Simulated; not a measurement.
# MoSi2N4 bilayer (AB) in a perpendicular field, part 2 of 3

Wanted: the out-of-plane response of the MoSi2N4 bilayer (AB). A positive field points along +c.

Plane-wave DFT, PBE-D3(BJ), built-in PAW (the session's first sound run).

So far. Step 2 (Relaxation): The lattice constant a goes from 2.920 to 2.886 Å.

**3. Single point, field 0**

A sawtooth potential applies the field, turning back in the middle of the vacuum. With the dipole correction the typed value is the field outside the slab. The induced dipole is small, so the SCF threshold is tight.

The cell differs from the one that the last finished run ended in (c 57.647 → 35.017 Å).

input.yaml

```yaml
crystal:
  lattice:
    - [2.8855473406, 0.0, 0.0]
    - [-1.4427736703, 2.4989573008, 0.0]
    - [0.0, 0.0, 35.0168500083]
  atoms:
    - { symbol: "N", position: [0.0, 0.0, 0.2570191207] }
    - { symbol: Si, position: [0.3333333333, 0.6666666667, 0.2720229615] }
    - { symbol: "N", position: [0.3333333333, 0.6666666667, 0.3220200039] }
    - { symbol: Mo, position: [0.0, 0.0, 0.357806639] }
    - { symbol: "N", position: [0.3333333333, 0.6666666667, 0.3935820901] }
    - { symbol: Si, position: [0.3333333333, 0.6666666667, 0.4435532349] }
    - { symbol: "N", position: [0.0, 0.0, 0.4584066709] }
    - { symbol: "N", position: [0.3333333333, 0.6666666667, 0.5415639518] }
    - { symbol: Si, position: [0.6666666667, 0.3333333333, 0.5564535317] }
    - { symbol: "N", position: [0.6666666667, 0.3333333333, 0.6064208459] }
    - { symbol: Mo, position: [0.3333333333, 0.6666666667, 0.6421923846] }
    - { symbol: "N", position: [0.6666666667, 0.3333333333, 0.6779800592] }
    - { symbol: Si, position: [0.6666666667, 0.3333333333, 0.7279770269] }
    - { symbol: "N", position: [0.3333333333, 0.6666666667, 0.7429808793] }
kpoints:
  mp_grid: { grid: [18, 18, 1] }
  band_path:
    path: [[0, 0, 0], [0.5, 0, 0], [0.33333333, 0.33333333, 0], [0, 0, 0]]
    npoints: 16
hamiltonian:
  xc: pbe
  dispersion: d3bj
scf:
  occupations: { method: fermi_dirac, width: 0.02585 }
  convergence: { dr2_threshold: 1.0e-10 }
efield:
  axis: 3
  dipole_correction: true
  ramp_position: 0.97
  ramp_width: 0.06
  amplitude: 0
output:
  dos: { projected: true, e_range: [-6, 5] }
  bader: true
  write_potential: true
  write_density: true
  volumetric_format: npy
  elf: true
```

Launch:

```console
dft run input.yaml --threads 4 --pin off --max-ram 6144MiB --backend cpu --events-out ev --progress --plain --runs-dir out
```

Numbers of over 12 decimals in the logs are rounded to 6 here.

The program printed:

```text
[...]
Crystal: 14 atoms, lattice volume = 252.502 Å³
Basis set: ecut = 420 eV, 4929 PW (Γ)
Bands: 56, of which v1, the nominal top of the filled ones, is band 42 counted from 1 (41 counted from 0)
Symmetry: 6 space group operations
[...]
k-points: 37 of 324 (time reversal used)
[...]
SCF iter   1: F=—  HF=-15543.726055 eV  |F-HF|=—  |Δ(HF+E_count)|=         —  Δρ=4.68e-3  dr2=5.87e-2  ethr=1.77e-3  p=0.002 e·Å  D=1.39e-3 V/Å  ΔV_dip=-0.05 eV  dr2_dipole=6.00e-5  V_vac-E_F(+/−)=4.18/4.23 eV  ⟨swp⟩=9.5  Hψ=11948  notcnv=0  defer=24
efield: sawtooth ramp at fractional position 0.9700 (set: `efield.ramp_position`, or a place that a band, a saddle search or an elastic batch's reference lends), width 0.0600; the density the first Hamiltonian is built on has a dipole p = 0.002 e·Å; the dipole correction subtracts the counter field D = 1.39e-3 V/Å, which shifts the + side's vacuum level by -0.05 eV against the − side's; the planar-averaged density in the ramp window peaks in size at 1.4e-5 e/Å³
[...]
SCF iter   2: F=—  HF=-15543.728387 eV  |F-HF|=—  |Δ(HF+E_count)|=   2.33e-3  Δρ=2.65e-3  dr2=1.60e-2  ethr=6.99e-5  p=0.004 e·Å  D=2.67e-3 V/Å  ΔV_dip=-0.09 eV  dr2_dipole=3.53e-5  V_vac-E_F(+/−)=4.15/4.24 eV  ⟨swp⟩=3.4  Hψ=3715  notcnv=0  defer=270
[...]
SCF iter  13: F=-15543.731979 eV  HF=-15543.731979 eV  |F-HF|=3.64e-12  |Δ(HF+E_count)|=  4.18e-11  Δρ=8.49e-8  dr2=2.22e-11  ethr=1.00e-12  p=0.006 e·Å  D=4.16e-3 V/Å  ΔV_dip=-0.15 eV  dr2_dipole=3.10e-14  V_vac-E_F(+/−)=4.44/4.58 eV  ⟨swp⟩=15.8  Hψ=7730  notcnv=0
SCF 1 converged in 13 iterations: F = -15543.731979 eV  dr2 = 2.22e-11
[...]
NSCF: frozen V_eff on 49 k-points
efield: sawtooth ramp at fractional position 0.9700 (kept from the solve that this one continues, or follows in the run), width 0.0600; the density the first Hamiltonian is built on has a dipole p = 0.006 e·Å; the dipole correction subtracts the counter field D = 4.16e-3 V/Å, which shifts the + side's vacuum level by -0.15 eV against the − side's; the planar-averaged density in the ramp window peaks in size at 1.5e-6 e/Å³
[...]
SCF converged after 13 iterations
Free energy (F): -15543.731979 eV
[...]
Internal energy: -15543.731979 eV  (E = F + TS)
E sigma→0 (E₀):  -15543.731979 eV
Fermi energy:    5.394537 eV
Dipole field:    D = 0.004165 V/Å  (p = 0.005812 e·Å, saw-weighted, corrected)
Work function:   Φ+ = 4.4371 eV   Φ− = 4.5831 eV
Levels:          The Fermi level and band energies are counted from a zero that moves with the ramp; work functions are not
[...]
--- Band table (eV; the first three rows and the last of 37) ---
  k-point 0: bands = [... 38 lower, 2.1281, 2.4294, 4.2881, 4.4587, 7.2675, 7.2675, 7.4128, 7.4128, ... 10 higher]
  k-point 1: bands = [... 38 lower, 2.2098, 2.4968, 4.2596, 4.4213, 7.1728, 7.2547, 7.3198, 7.4001, ... 10 higher]
  k-point 2: bands = [... 38 lower, 2.2938, 2.5354, 4.1166, 4.2654, 7.0403, 7.1986, 7.2215, 7.3669, ... 10 higher]
  k-point 36: bands = [... 38 lower, 2.9600, 3.1039, 3.9362, 4.0809, 6.3260, 6.4723, 7.6481, 7.7765, ... 10 higher]
--- Bader charges: 14 sites ---
  site symbol  charge [e]  shift [e]
     0      N     -2.3112     0.0090
     1     Si      3.0936     0.0121
     2      N     -1.6335     0.0024
     3     Mo      1.7025     0.0014
     4      N     -1.6341     0.0024
     5     Si      3.0962     0.0121
     6      N     -2.3152     0.0090
     7      N     -2.3107     0.0090
     8     Si      3.0953     0.0121
     9      N     -1.6342     0.0024
    10     Mo      1.7024     0.0014
    11      N     -1.6334     0.0024
    12     Si      3.0936     0.0121
    13      N     -2.3112     0.0090
  estimated error of the sums over rays = 6.0e-4 e
```

Elapsed: 1.9 min, on 4 threads of Arm Neoverse N1, shared host; peak memory 0.97 GiB.

Numbers from this step:

| Property | Result |
| --- | --- |
| dipole along the normal | 0.005812 e·Å |
| gap along the path | 1.867 eV |
| smallest direct gap along the path | 2.245 eV |
| step between the vacuum levels | -0.1459 eV |
| ionisation energy, upper face | 5.373 eV |
| electron affinity, upper face | 3.506 eV |
| ionisation energy, lower face | 5.519 eV |
| gap, the smaller of path and mesh | 1.867 eV |

Running mean over a fixed 2.8 Å (it still follows the layers) of the planar mean; the ramp of the sawtooth is left out. Table of electron's electrostatic potential energy less the Fermi level by z:

```csv
z (Å),electron's electrostatic potential energy less the Fermi level (eV)
4,4.58
5,4.58
6,4.56
7,4.04
8,-2.69
9,-8.85
10,-11.0
11,-9.73
12,-13.3
13,-13.5
14,-9.85
15,-11.1
16,-9.06
17,-3.96
18,-3.89
19,-9.13
20,-11.2
21,-9.96
22,-13.6
23,-13.5
24,-9.91
25,-11.2
26,-9.04
27,-3.00
28,3.85
29,4.42
30,4.44
31,4.44
```

The density of states has structure finer than the step of the table below, so its rows give means over 0.25 eV, whole bins alone (the curve runs from -6 to 2.93 eV). Peaks (eV: height): -3.490: 12.1, -3.160: 12.9, -2.030: 12.6, 1.610: 16.1, 1.750: 17.2, 2.440: 14.8, 2.520: 14.3.

Density of states against energy, zero at the Fermi level of the run, which the smearing sets inside the gap; means over each step:

energy (eV), density of states (states/eV a cell) and a bar:
```
    -5.75        7.7 #####################
    -5.50        5.4 ###############
    -5.25        4.9 #############
    -5.00        5.4 ###############
    -4.75        6.6 ##################
    -4.50        8.3 #######################
    -4.25        7.1 ###################
    -4.00        7.3 ####################
    -3.75        8.1 ######################
    -3.50        8.4 #######################
    -3.25       10.7 #############################
    -3.00        7.5 ####################
    -2.75        2.8 ########
    -2.50        1.4 ####
    -2.25        1.9 #####
    -2.00        7.3 ####################
    -1.75        3.8 ##########
    -1.50        1.9 #####
    -1.25        0.9 ##
    -1.00        0.4 #
    -0.75        0.0 
    -0.50        0.0 
    -0.25        0.0 
     0.00        0.0 
     0.25        0.0 
     0.50        0.0 
     0.75        0.0 
     1.00        0.3 #
     1.25        0.9 ###
     1.50        6.3 #################
     1.75        9.9 ###########################
     2.00        6.2 #################
     2.25        9.6 ##########################
     2.50       11.0 ##############################
     2.75        3.8 ##########
```

Projected DOS per atom over height of the atomic layer and energy from the Fermi level. Layers: N Si N Mo N Si N N Si N Mo N Si N from below.

Values in states/eV, 22 rows by 14 columns, each cell a mean:
```
0.21 0.37 0.27 1.57 0.27 0.37 0.21 0.06 0.13 0.17 0.91 0.17 0.14 0.07
0.20 0.39 0.36 2.59 0.37 0.39 0.20 0.31 0.58 0.42 2.84 0.41 0.57 0.31
0.18 0.31 0.61 2.41 0.60 0.30 0.18 0.08 0.18 0.43 1.74 0.43 0.19 0.09
0.05 0.07 0.15 0.90 0.16 0.08 0.05 0.19 0.30 0.43 2.16 0.44 0.28 0.19
0.00 0.00 0.01 0.13 0.01 0.00 0.00 0.00 0.00 0.03 0.26 0.03 0.00 0.00
0.00 0.00 0.00 0.00 0.00 0.00 0.00 0.00 0.00 0.00 0.00 0.00 0.00 0.00
0.00 0.00 0.00 0.00 0.00 0.00 0.00 0.00 0.00 0.00 0.00 0.00 0.00 0.00
0.00 0.00 0.00 0.00 0.00 0.00 0.00 0.00 0.00 0.00 0.00 0.00 0.00 0.00
0.00 0.00 0.00 0.00 0.00 0.00 0.00 0.00 0.00 0.00 0.00 0.00 0.00 0.00
0.01 0.01 0.02 0.14 0.02 0.01 0.01 0.00 0.00 0.01 0.04 0.01 0.00 0.00
0.02 0.01 0.07 0.55 0.07 0.01 0.02 0.01 0.01 0.05 0.35 0.05 0.01 0.01
0.05 0.03 0.21 1.96 0.22 0.03 0.06 0.03 0.01 0.13 1.17 0.13 0.01 0.03
0.06 0.02 0.11 1.10 0.11 0.02 0.06 0.07 0.03 0.21 2.20 0.20 0.03 0.06
0.21 0.00 0.20 0.03 0.20 0.00 0.21 0.16 0.00 0.14 0.01 0.14 0.00 0.16
0.83 0.03 1.13 0.30 1.11 0.03 0.98 0.59 0.02 0.68 0.16 0.70 0.01 0.46
0.93 0.04 1.08 0.56 1.13 0.04 0.75 0.98 0.04 1.28 0.48 1.26 0.04 1.15
0.69 0.04 0.87 0.65 0.80 0.04 0.58 0.63 0.03 0.88 0.63 0.84 0.03 0.62
0.67 0.07 0.82 0.67 0.79 0.05 0.59 0.54 0.04 0.74 0.67 0.88 0.06 0.78
0.55 0.08 0.78 0.61 0.84 0.08 0.64 0.70 0.08 0.90 0.66 0.82 0.07 0.56
0.57 0.09 0.38 0.49 0.40 0.08 0.58 0.56 0.08 0.54 0.51 0.52 0.08 0.55
0.59 0.13 0.35 0.50 0.35 0.12 0.56 0.56 0.10 0.33 0.48 0.33 0.11 0.56
0.79 0.26 0.77 0.74 0.77 0.24 0.76 0.69 0.20 0.60 0.67 0.59 0.21 0.70
```
Columns: height of the atomic layer (Å) from 9 to 26.0 (not evenly spaced); rows upwards: energy from the Fermi level (eV) from -5.96 to 2.86.

Electronic bands along the path, in eV, zero at the Fermi level of the run, which the smearing sets inside the gap:

```csv
point,band 39,band 40,band 41,band 42,band 43,band 44,band 45,band 46
Γ,-3.27,-2.97,-1.11,-0.94,1.87,1.87,2.02,2.02
halfway,-3.39,-3.12,-2.03,-1.88,1.62,1.77,1.78,1.93
M,-2.86,-2.72,-2.04,-1.89,1.44,1.60,1.83,1.99
halfway,-2.87,-2.69,-1.82,-1.67,1.57,1.72,2.43,2.49
K,-2.43,-2.29,-1.46,-1.31,0.93,1.08,2.25,2.38
halfway,-3.29,-3.20,-2.18,-2.03,1.51,1.66,2.12,2.26
Γ,-3.27,-2.97,-1.11,-0.94,1.87,1.87,2.02,2.02
```

ELF in the ca plane at fractional y = 0.667, with atoms of Si and N and Mo within 0.2 Å of it. It is the smooth field of the valence electrons, not physical close to the nuclei.

Ten even steps from '0' (0.00) to '9' (0.89), each cell a mean:
```
00000000002467876201211452121114787630012443
00000000002467776201211452121014787630012343
00000000001257885335653222565324787520147886
00000000000125542478886215888852455310389888
00000000000012122698367327736982212100698458
00000000000012122698257327626982212100698348
00000000000124542488887215888862355300489888
00000000001246875336763222576434787520157887
```
Columns run along c (16.0 Å, from fractional 0.11 to 0.57 of the cell), rows up along a (2.9 Å). Atoms in or near the plane, at fractional coordinates: Si at (0.27, 0.33), N at (0.32, 0.33), N at (0.39, 0.33), Si at (0.44, 0.33), N at (0.54, 0.33).

Electrostatic potential energy in the ca plane at fractional y = 0.667, with atoms of Si and N and Mo within 0.2 Å of it. With pseudopotentials it is smooth inside the atoms' cores, unlike the true potential.

Values in eV, 5 rows by 16 columns, each cell a mean:
```
 10  10  10  10   8   2   5   5 -15  -5   7   3   3   9   6  -8
 10  10  10  10   7  -4   1   4  -8  -2   5  -4   1   9   6  -4
 10  10  10   9   4 -38 -21 -33  -2 -17 -21 -39 -17   8  -6 -26
 10  10  10   9   2 -46 -27 -46  -3 -24 -30 -47 -22   8 -12 -36
 10  10  10  10   6 -13  -4  -2  -4  -3   0 -14  -3   9   4  -6
```
Columns run along c (16.0 Å, from fractional 0.11 to 0.57 of the cell; values clipped at the 3rd and 97th percentile), rows up along a (2.9 Å). Atoms in or near the plane, at fractional coordinates: Si at (0.27, 0.33), N at (0.32, 0.33), N at (0.39, 0.33), Si at (0.44, 0.33), N at (0.54, 0.33).

Valence density in the ca plane at fractional y = 0.667, with atoms of Si and N and Mo within 0.2 Å of it. It is the smooth field of the valence electrons, not physical close to the nuclei.

Values in e/Å³, 5 rows by 16 columns, each cell a mean:
```
0.0 0.0 0.0 0.0 0.2 0.6 0.2 0.2 0.9 0.5 0.1 0.3 0.5 0.1 0.1 0.3
0.0 0.0 0.0 0.0 0.2 0.5 0.3 0.5 0.6 0.5 0.3 0.4 0.4 0.1 0.2 0.6
0.0 0.0 0.0 0.0 0.1 0.3 0.6 2.3 0.7 1.5 1.7 0.3 0.3 0.1 1.1 2.0
0.0 0.0 0.0 0.0 0.1 0.2 0.8 3.0 0.7 1.9 2.2 0.3 0.2 0.1 1.4 2.5
0.0 0.0 0.0 0.0 0.1 0.5 0.4 0.8 0.6 0.7 0.6 0.4 0.4 0.1 0.4 0.9
```
Columns run along c (16.0 Å, from fractional 0.11 to 0.57 of the cell), rows up along a (2.9 Å). Atoms in or near the plane, at fractional coordinates: Si at (0.27, 0.33), N at (0.32, 0.33), N at (0.39, 0.33), Si at (0.44, 0.33), N at (0.54, 0.33).

The gap is 1.87 eV, with the valence edge 5.37 eV and the conduction edge 3.51 eV under the upper vacuum level.

**4. Single point, field 0.1 V/Å**

Edit input.yaml of step 3 so:

```diff
@@ -36,6 +36,4 @@
   ramp_width: 0.06
-  amplitude: 0
+  amplitude: 0.1
 output:
-  dos: { projected: true, e_range: [-6, 5] }
-  bader: true
   write_potential: true
@@ -43,2 +41 @@
   volumetric_format: npy
-  elf: true
```

The program printed:

```text
[...]
Crystal: 14 atoms, lattice volume = 252.502 Å³
Basis set: ecut = 420 eV, 4929 PW (Γ)
Bands: 56, of which v1, the nominal top of the filled ones, is band 42 counted from 1 (41 counted from 0)
Symmetry: 6 space group operations
[...]
k-points: 37 of 324 (time reversal used)
[...]
k-point 0: bands = [... 38 lower, 2.0906, 2.4228, 4.3150, 4.4315, 7.3040, 7.3040, 7.3757, 7.3757, ... 10 higher]
  k-point 1: bands = [... 38 lower, 2.2141, 2.4865, 4.2890, 4.3916, 7.2062, 7.2857, 7.2913, 7.3629, ... 10 higher]
  k-point 2: bands = [... 38 lower, 2.3064, 2.5212, 4.1511, 4.2306, 7.0677, 7.1704, 7.2581, 7.3297, ... 10 higher]
  k-point 36: bands = [... 38 lower, 2.9943, 3.0727, 3.9721, 4.0444, 6.3636, 6.4342, 7.6686, 7.7563, ... 10 higher]
[key lines of the parts left out:]
SCF converged after 16 iterations
Free energy (F): -15543.735680 eV
Fermi energy:    5.398386 eV
Dipole field:    D = 0.048878 V/Å  (p = 0.068206 e·Å, saw-weighted, corrected)
```

Wall time 73 s (4 threads); peak memory 0.92 GiB.

The dipole is 0.0682 e·Å, 0.0624 e·Å from its value without field, and the gap 1.932 eV.

**5. Single point, field -0.1 V/Å**

Edit input.yaml of step 4 so:

```diff
@@ -36,3 +36,3 @@
   ramp_width: 0.06
-  amplitude: 0.1
+  amplitude: -0.1
 output:
```

The program printed:

```text
[...]
Crystal: 14 atoms, lattice volume = 252.502 Å³
Basis set: ecut = 420 eV, 4929 PW (Γ)
Bands: 56, of which v1, the nominal top of the filled ones, is band 42 counted from 1 (41 counted from 0)
Symmetry: 6 space group operations
[...]
k-points: 37 of 324 (time reversal used)
[...]
k-point 0: bands = [... 38 lower, 2.2367, 2.4735, 4.1880, 4.5590, 7.1587, 7.1587, 7.4585, 7.4585, ... 10 higher]
  k-point 1: bands = [... 38 lower, 2.2036, 2.5593, 4.1568, 4.5242, 7.0639, 7.1459, 7.3942, 7.4325, ... 10 higher]
  k-point 2: bands = [... 38 lower, 2.2321, 2.6113, 4.0096, 4.3724, 6.9347, 7.1127, 7.2878, 7.3543, ... 10 higher]
  k-point 36: bands = [... 38 lower, 2.8507, 3.2170, 3.8277, 4.1892, 6.2173, 6.5807, 7.5389, 7.8828, ... 10 higher]
[key lines of the parts left out:]
SCF converged after 16 iterations
Free energy (F): -15543.734518 eV
Fermi energy:    5.391140 eV
Dipole field:    D = -0.040549 V/Å  (p = -0.056582 e·Å, saw-weighted, corrected)
```

Run time: 74 s. Hardware: 4 threads; peak memory 0.92 GiB; 4.9 min of CPU time.

The dipole is -0.0566 e·Å, -0.0624 e·Å from its value without field, and the gap 1.658 eV.

**6. Single point, field 0.5 V/Å**

Edit input.yaml of step 5 so:

```diff
@@ -36,3 +36,3 @@
   ramp_width: 0.06
-  amplitude: -0.1
+  amplitude: 0.5
 output:
```

The program printed:

```text
[...]
Crystal: 14 atoms, lattice volume = 252.502 Å³
Basis set: ecut = 420 eV, 4929 PW (Γ)
Bands: 56, of which v1, the nominal top of the filled ones, is band 42 counted from 1 (41 counted from 0)
Symmetry: 6 space group operations
[...]
k-points: 37 of 324 (time reversal used)
[...]
k-point 0: bands = [... 38 lower, 2.5198, 2.6901, 3.9045, 4.8386, 6.8646, 6.8646, 7.1684, 7.1684, ... 10 higher]
  k-point 1: bands = [... 38 lower, 2.4538, 2.8082, 3.8717, 4.8052, 6.7569, 6.8524, 7.1008, 7.2568, ... 10 higher]
  k-point 2: bands = [... 38 lower, 2.2743, 2.8760, 3.7216, 4.6553, 6.6231, 6.8198, 7.0395, 7.4972, ... 10 higher]
  k-point 36: bands = [... 38 lower, 2.7299, 3.5345, 3.5527, 4.4712, 5.9262, 6.8614, 7.2266, 8.0791, ... 10 higher]
[key lines of the parts left out:]
SCF converged after 17 iterations
Free energy (F): -15543.812904 eV
Fermi energy:    5.385881 eV
Dipole field:    D = 0.227890 V/Å  (p = 0.318001 e·Å, saw-weighted, corrected)
```

Run time: 80 s. Hardware: 4 threads; peak memory 0.92 GiB; 5.2 min of CPU time.

The dipole is 0.318 e·Å, 0.312 e·Å from its value without field, and the gap 1.088 eV.

**7. Single point, field -0.3 V/Å**

Edit input.yaml of step 6 so:

```diff
@@ -36,4 +36,6 @@
   ramp_width: 0.06
-  amplitude: 0.5
+  amplitude: -0.3
 output:
+  dos: { projected: true, e_range: [-6, 5] }
+  bader: true
   write_potential: true
@@ -41 +43,2 @@
   volumetric_format: npy
+  elf: true
```

The program printed:

```text
[...]
Crystal: 14 atoms, lattice volume = 252.502 Å³
Basis set: ecut = 420 eV, 4929 PW (Γ)
Bands: 56, of which v1, the nominal top of the filled ones, is band 42 counted from 1 (41 counted from 0)
Symmetry: 6 space group operations
[...]
k-points: 37 of 324 (time reversal used)
[...]
2      N     -1.6294     0.0024
     3     Mo      1.7024     0.0014
     4      N     -1.6381     0.0024
     5     Si      3.0958     0.0121
     6      N     -2.3189     0.0090
     7      N     -2.3069     0.0090
     8     Si      3.0957     0.0121
     9      N     -1.6301     0.0024
    10     Mo      1.7024     0.0014
    11      N     -1.6375     0.0024
    12     Si      3.0930     0.0121
    13      N     -2.3171     0.0090
  estimated error of the sums over rays = 6.5e-4 e
[key lines of the parts left out:]
SCF converged after 17 iterations
Free energy (F): -15543.758312 eV
Fermi energy:    5.388288 eV
Dipole field:    D = -0.129981 V/Å  (p = -0.181376 e·Å, saw-weighted, corrected)
```

Run time: 2 min. Hardware: 4 threads; peak memory 0.96 GiB; 8 min of CPU time.

The dipole is -0.181 e·Å, -0.187 e·Å from its value without field, and the gap 1.228 eV.

(Continued in part 3 of 3.)

[Logs are printed without paths, hosts, clocks, repeated set-up lines and the standing remarks that a program may print on its own settings, such as how far it seeks lower states.]

[Hosts, paths, dates, database ids (printed as entryN), source tags and the programs' standing remarks are cut or masked in the printed files.]

[Maps of the electrostatic potential energy from the program leave out the sawtooth potential of an applied field or a dipole correction, so their vacuum need not be flat; planar profiles and work functions include it.]

[The density of states shown here was stored with 400 of the rows of the run's finer table, so its peaks can read low, often by over a quarter, or be missed, and its means over a window can be off by a tenth or more.]
